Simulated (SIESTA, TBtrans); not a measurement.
# Green-function transport: 13 atomic layers of ZnSe(001), Se-terminated, between Fe(100) leads (relaxed at zero bias, lead layers held), part 2 of 4

A study of how the conductance of 13 atomic layers of ZnSe(001), Se-terminated, between Fe(100) leads (relaxed at zero bias, lead layers held) changes with the level of theory. The current runs along the third cell vector; the first and last atoms are layers of the leads.

SIESTA 5.4.2 and TBtrans 5.4.2; PBE, numerical atomic orbitals (DZP), PseudoDojo norm-conserving files converted to PSML; other levels are named step by step (the session's first sound run).

So far. Step 2 (Relaxation with the leads held): The path lists 6 of the run's 7 geometries; the energy of the last one is missing from the table. From the first geometry to the last the energy changes by -0.109 eV. Step 3 (The electrode): SIESTA lists orbital radii in bohr. The longest on the lead's atoms, 6.58 bohr, is 3.48 Å, so two such orbitals overlap up to 6.96 Å; the nearest atoms of layers two apart are 10.11 Å apart.

## 4. The junction at zero bias, case PBE, DZP, periodic

This step: PBE, numerical atomic orbitals (DZP), PseudoDojo norm-conserving files converted to PSML; periodic run of the junction (SIESTA 5.4.2).

System of this step: 13 atomic layers of ZnSe(001), Se-terminated, between Fe(100) leads as built, then relaxed. The cell holds 47 atoms: 34 Fe, 7 Se and 6 Zn. Cell: a = 4.002 Å, b = 4.002 Å, c = 43.396 Å, α = 90.0°, β = 90.0°, γ = 90.0°. Regions: left electrode layer, 12 atoms (12 Fe); scattering region, 23 atoms (10 Fe, 7 Se and 6 Zn); right electrode layer, 12 atoms (12 Fe). The structure's axis is c.

The junction runs as a periodic cell, and its Hamiltonian is saved for the transmission.

Contents of DEV.fdf:

```
SystemLabel DEV
NumberOfAtoms 47
NumberOfSpecies 3
%block ChemicalSpeciesLabel
  1 26 Fe
  2 34 Se
  3 30 Zn
%endblock ChemicalSpeciesLabel
LatticeConstant 1.0 Ang
%block LatticeVectors
  4.002224 0.000000 0.000000
  0.000000 4.002224 0.000000
  0.000000 0.000000 43.395970
%endblock LatticeVectors
AtomicCoordinatesFormat Ang
%block AtomicCoordinatesAndAtomicSpecies
  0.000000 0.000000 0.707500 1
  2.001112 2.001112 0.707500 1
  2.001112 0.000000 2.122500 1
  0.000000 2.001112 2.122500 1
  0.000000 0.000000 3.537500 1
  2.001112 2.001112 3.537500 1
  2.001112 0.000000 4.952500 1
  0.000000 2.001112 4.952500 1
  0.000000 0.000000 6.367500 1
  2.001112 2.001112 6.367500 1
  2.001112 0.000000 7.782500 1
  0.000000 2.001112 7.782500 1
  0.000000 -0.000000 9.164517 1
  2.001112 2.001112 9.175760 1
  2.001112 -0.000000 10.555820 1
  0.000000 2.001112 10.638777 1
  -0.000000 0.000000 12.291236 2
  2.001112 0.000000 13.798275 3
  2.001112 2.001112 15.202156 2
  0.000000 2.001112 16.648516 3
  0.000000 -0.000000 18.084994 2
  2.001112 -0.000000 19.537613 3
  2.001112 2.001112 20.988312 2
  0.000000 2.001112 22.439141 3
  -0.000000 0.000000 23.896496 2
  2.001112 0.000000 25.336704 3
  2.001112 2.001112 26.780893 2
  0.000000 2.001112 28.185677 3
  0.000000 0.000000 29.692102 2
  2.001112 -0.000000 31.352250 1
  -0.000000 2.001112 31.435425 1
  -0.000000 0.000000 32.829459 1
  2.001112 2.001112 32.822706 1
  2.001112 -0.000000 34.217746 1
  0.000000 2.001112 34.218753 1
  0.000000 0.000000 35.613470 1
  2.001112 2.001112 35.613470 1
  2.001112 0.000000 37.028470 1
  0.000000 2.001112 37.028470 1
  0.000000 0.000000 38.443470 1
  2.001112 2.001112 38.443470 1
  2.001112 0.000000 39.858470 1
  0.000000 2.001112 39.858470 1
  0.000000 0.000000 41.273470 1
  2.001112 2.001112 41.273470 1
  2.001112 0.000000 42.688470 1
  0.000000 2.001112 42.688470 1
%endblock AtomicCoordinatesAndAtomicSpecies
%block DM.InitSpin
  1 2.50
  2 2.50
  3 2.50
  4 2.50
  5 2.50
  6 2.50
  7 2.50
  8 2.50
  9 2.50
  10 2.50
  11 2.50
  12 2.50
  13 2.50
  14 2.50
  15 2.50
  16 2.50
  30 2.50
  31 2.50
  32 2.50
  33 2.50
  34 2.50
  35 2.50
  36 2.50
  37 2.50
  38 2.50
  39 2.50
  40 2.50
  41 2.50
  42 2.50
  43 2.50
  44 2.50
  45 2.50
  46 2.50
  47 2.50
%endblock DM.InitSpin
XC.Functional GGA
XC.Authors PBE
PAO.BasisSize DZP
PAO.EnergyShift 0.01 Ry
PAO.SplitNorm 0.15
Mesh.Cutoff 300 Ry
ElectronicTemperature 300 K
Spin polarized
MaxSCFIterations 200
SCF.MustConverge true
SCF.DM.Tolerance 0.0001
SCF.H.Tolerance 0.001 eV
SCF.Mixer.Method Pulay
SCF.Mixer.Weight 0.05
SCF.Mixer.History 10
WriteMullikenPop 1
%block kgrid.MonkhorstPack
  6 0 0 0.0
  0 6 0 0.0
  0 0 2 0.0
%endblock kgrid.MonkhorstPack
%block TS.Elecs
  Left
  Right
%endblock TS.Elecs
%block TS.Elec.Left
  HS ELEC.TSHS
  DM-init bulk
  chemical-potential Left
  semi-inf-direction -A3
  electrode-position 1
  bulk true
  Eta 0.0001 eV
  Out-of-core true
  tbt.Out-of-core false
%endblock TS.Elec.Left
%block TS.Elec.Right
  HS ELEC.TSHS
  DM-init bulk
  chemical-potential Right
  semi-inf-direction +A3
  electrode-position end -1
  bulk true
  Eta 0.0001 eV
  Out-of-core true
  tbt.Out-of-core false
%endblock TS.Elec.Right
%block TS.ChemPots
  Left
  Right
%endblock TS.ChemPots
%block TS.ChemPot.Left
  mu V/2
  contour.eq
    begin
      C-Left
      T-Left
    end
%endblock TS.ChemPot.Left
%block TS.Contour.C-Left
  part circle
  from -150.0 eV + V/2 to -10 kT + V/2
  points 40
  method g-legendre
%endblock TS.Contour.C-Left
%block TS.Contour.T-Left
  part tail
  from prev to inf
  points 10
  method g-fermi
%endblock TS.Contour.T-Left
%block TS.ChemPot.Right
  mu -V/2
  contour.eq
    begin
      C-Right
      T-Right
    end
%endblock TS.ChemPot.Right
%block TS.Contour.C-Right
  part circle
  from -150.0 eV - V/2 to -10 kT - V/2
  points 40
  method g-legendre
%endblock TS.Contour.C-Right
%block TS.Contour.T-Right
  part tail
  from prev to inf
  points 10
  method g-fermi
%endblock TS.Contour.T-Right
TS.Elecs.Neglect.Principal true
TS.Contours.Eq.Pole 2.5 eV
%block TS.Contours.nEq
  neq
%endblock TS.Contours.nEq
%block TS.Contour.nEq.neq
  part line
  from -|V|/2 - 5 kT to |V|/2 + 5 kT
  delta 0.02 eV
  method mid-rule
%endblock TS.Contour.nEq.neq
Diag.ParallelOverK true
SaveElectrostaticPotential true
DM.UseSaveDM true
SolutionMethod diagon
TS.HS.Save true
```

Launch:

```sh
> OMP_NUM_THREADS=1 mpirun -n 4 siesta DEV.fdf > periodic.scf0.out
```

Log:

```text
[set-up: chosen lines alone; mixer, timer, moment and ruler lines and repeats of a warning are left out throughout]
                           *  WELCOME TO SIESTA  *
reinit: Reading from file DEV.fdf
reinit: System Label: DEV
Semicore shell(s) with  8 electrons included in the valence for Fe
Semicore shell(s) with 10 electrons included in the valence for Se
Semicore shell(s) with  8 electrons included in the valence for Zn
# WARNING: This information might be incomplete!
siesta: System type = bulk
initatomlists: Number of atoms, orbitals, and projectors:     47   886   846
redata: Spin configuration                          = collinear
redata: Mesh Cutoff                                 =   300.0000 Ry
redata: Max. number of SCF Iter                     =      200
Total number of electrons:   776.000000
siesta: k-grid: Number of k-points = 46
Attempting to read DM from file... Failed...
InitMesh: MESH = 48 x 48 x 480 = 1105920
InitMesh: Mesh cutoff (required, used) =   300.000   338.132 Ry
[...]
iscf     Eharris(eV)        E_KS(eV)     FreeEng(eV)     dDmax    Ef(eV) dHmax(eV)
   scf:    1  -107001.560131  -151129.101877  -151129.273772  0.655678 -1.097104**********
   scf:    2  3517992.876403   958695.652937   958695.633708136.351456  8.271204**********
   scf:    3  -384040.640859  -142863.524568  -142863.634990133.313370  0.911309**********
   scf:    4  -119097.006852  -143264.140132  -143264.243565  0.819793  0.120559**********
   scf:    5  -170248.394633  -159388.273235  -159388.393454  0.518932 -0.335515943.178032
   scf:    6  -176278.810633  -170787.732663  -170787.854555  1.000428 -0.913130339.079446
   scf:    7  -152749.767215  -168024.930290  -168025.048780  1.222449 -2.307128514.461980
   scf:    8  -174717.942975  -172622.966879  -172623.041350  0.371363 -2.352473154.795867
   scf:    9  -172557.241713  -172607.726772  -172607.803967  0.105726 -2.569074161.851992
   scf:   10  -171347.981212  -172055.047094  -172055.119361  0.166052 -3.164421248.323473
   scf:   11  -172740.936918  -172949.322189  -172949.422527  0.355853 -3.897962 94.288849
   scf:   12  -172010.610713  -172706.732750  -172706.823579  0.136916 -3.802517118.772995
[... 41 further cycles ...]
   scf:   54  -173132.618046  -173132.617988  -173132.712306  0.000316 -3.299571  0.003192
   scf:   55  -173132.618091  -173132.618039  -173132.712315  0.000284 -3.299636  0.002958
   scf:   56  -173132.618087  -173132.618063  -173132.712318  0.000138 -3.299673  0.002509
   scf:   57  -173132.618156  -173132.618109  -173132.712324  0.000274 -3.299660  0.002066
   scf:   58  -173132.618148  -173132.618129  -173132.712326  0.000112 -3.299672  0.002869
   scf:   59  -173132.618287  -173132.618207  -173132.712333  0.000484 -3.299628  0.002374
   scf:   60  -173132.618242  -173132.618224  -173132.712334  0.000128 -3.299618  0.002733
   scf:   61  -173132.618259  -173132.618241  -173132.712336  0.000124 -3.299637  0.003138
   scf:   62  -173132.618250  -173132.618246  -173132.712337  0.000039 -3.299658  0.002650
   scf:   63  -173132.618199  -173132.618222  -173132.712338  0.000125 -3.299724  0.001680
   scf:   64  -173132.618195  -173132.618209  -173132.712339  0.000055 -3.299779  0.001137
   scf:   65  -173132.618224  -173132.618216  -173132.712339  0.000057 -3.299767  0.000841
SCF Convergence by DM+H criterion
max |DM_out - DM_in|         :     0.0000571034
max |H_out - H_in|      (eV) :     0.0008408031
SCF cycle converged after 65 iterations
[...]
siesta: E_KS(eV) =          -173132.6182
[...]
Max    0.353700    constrained
[...]
[... cut ...]
[...]
siesta: Final energy (eV):
siesta:  Band Struct. =  -28542.682054
siesta:       Kinetic =   83477.767702
siesta:       Hartree =  300720.246479
siesta:         Edftu =       0.000000
siesta:       Eso     =       0.000000
siesta:    Ext. field =       0.000000
siesta:         Exch. =  -23436.972581
siesta:         Corr. =   -1320.583811
siesta:     Bulk bias =       0.000000
siesta:   Exch.-corr. =  -24757.556392
siesta:  Ion-electron = -689539.188380
siesta:       Ion-ion =  156966.112374
siesta:       Ekinion =       0.000000
siesta: D3 dispersion =       0.000000
siesta:         Total = -173132.618216
siesta:         Fermi =      -3.299767
[...]
WARNING: BASIS_ENTHALPY and BASIS_HARRIS_ENTHALPY files are deprecated. They will be removed in future releases.
[...]
Job completed
Job completed
```

Elapsed: 67 min, on 4 MPI ranks of Arm Neoverse V2, shared host; peak memory 1.9 GiB.

Numbers from this step:

| Property | Result |
| --- | --- |
| free energy | -173132.7123 eV |
| Fermi energy | -3.300 eV |
| orbitals | 886 |

Mulliken moment by element, in μB:

| element | atoms | mean | spread (r.m.s.) | least | largest |
| --- | --- | --- | --- | --- | --- |
| Fe | 34 | 2.33 | 0.22 | 2.19 | 2.93 |
| Se | 7 | 0.02 | 0.02 | 0.00 | 0.04 |
| Zn | 6 | 0.02 | 0.02 | 0.00 | 0.04 |

The atoms farthest from the mean of their element:

| atom | x, y, z (Å) | Mulliken moment (μB) |
| --- | --- | --- |
| Fe30 | 2.00, 0.00, 31.35 | 2.93 |
| Fe16 | 0.00, 2.00, 10.64 | 2.92 |
| Fe31 | 0.00, 2.00, 31.44 | 2.87 |
| Fe15 | 2.00, 0.00, 10.56 | 2.86 |
| Fe47 | 0.00, 2.00, 42.69 | 2.19 |
| Fe46 | 2.00, 0.00, 42.69 | 2.19 |
| Fe3 | 2.00, 0.00, 2.12 | 2.21 |
| Fe33 | 2.00, 2.00, 32.82 | 2.46 |

This run is periodic; the leads' self-energies come in only at the next step.

(Part 2 of 4 ends here.)

[Logs are printed without paths, hosts, clocks, repeated set-up lines and the standing remarks that a program may print on its own settings, such as how far it seeks lower states.]

[Hosts, paths, dates, database ids (printed as entryN), source tags and the programs' standing remarks are cut or masked in the printed files.]

[The hand estimate by Mott's formula is printed only where it lies within 25 % of the full integral.]
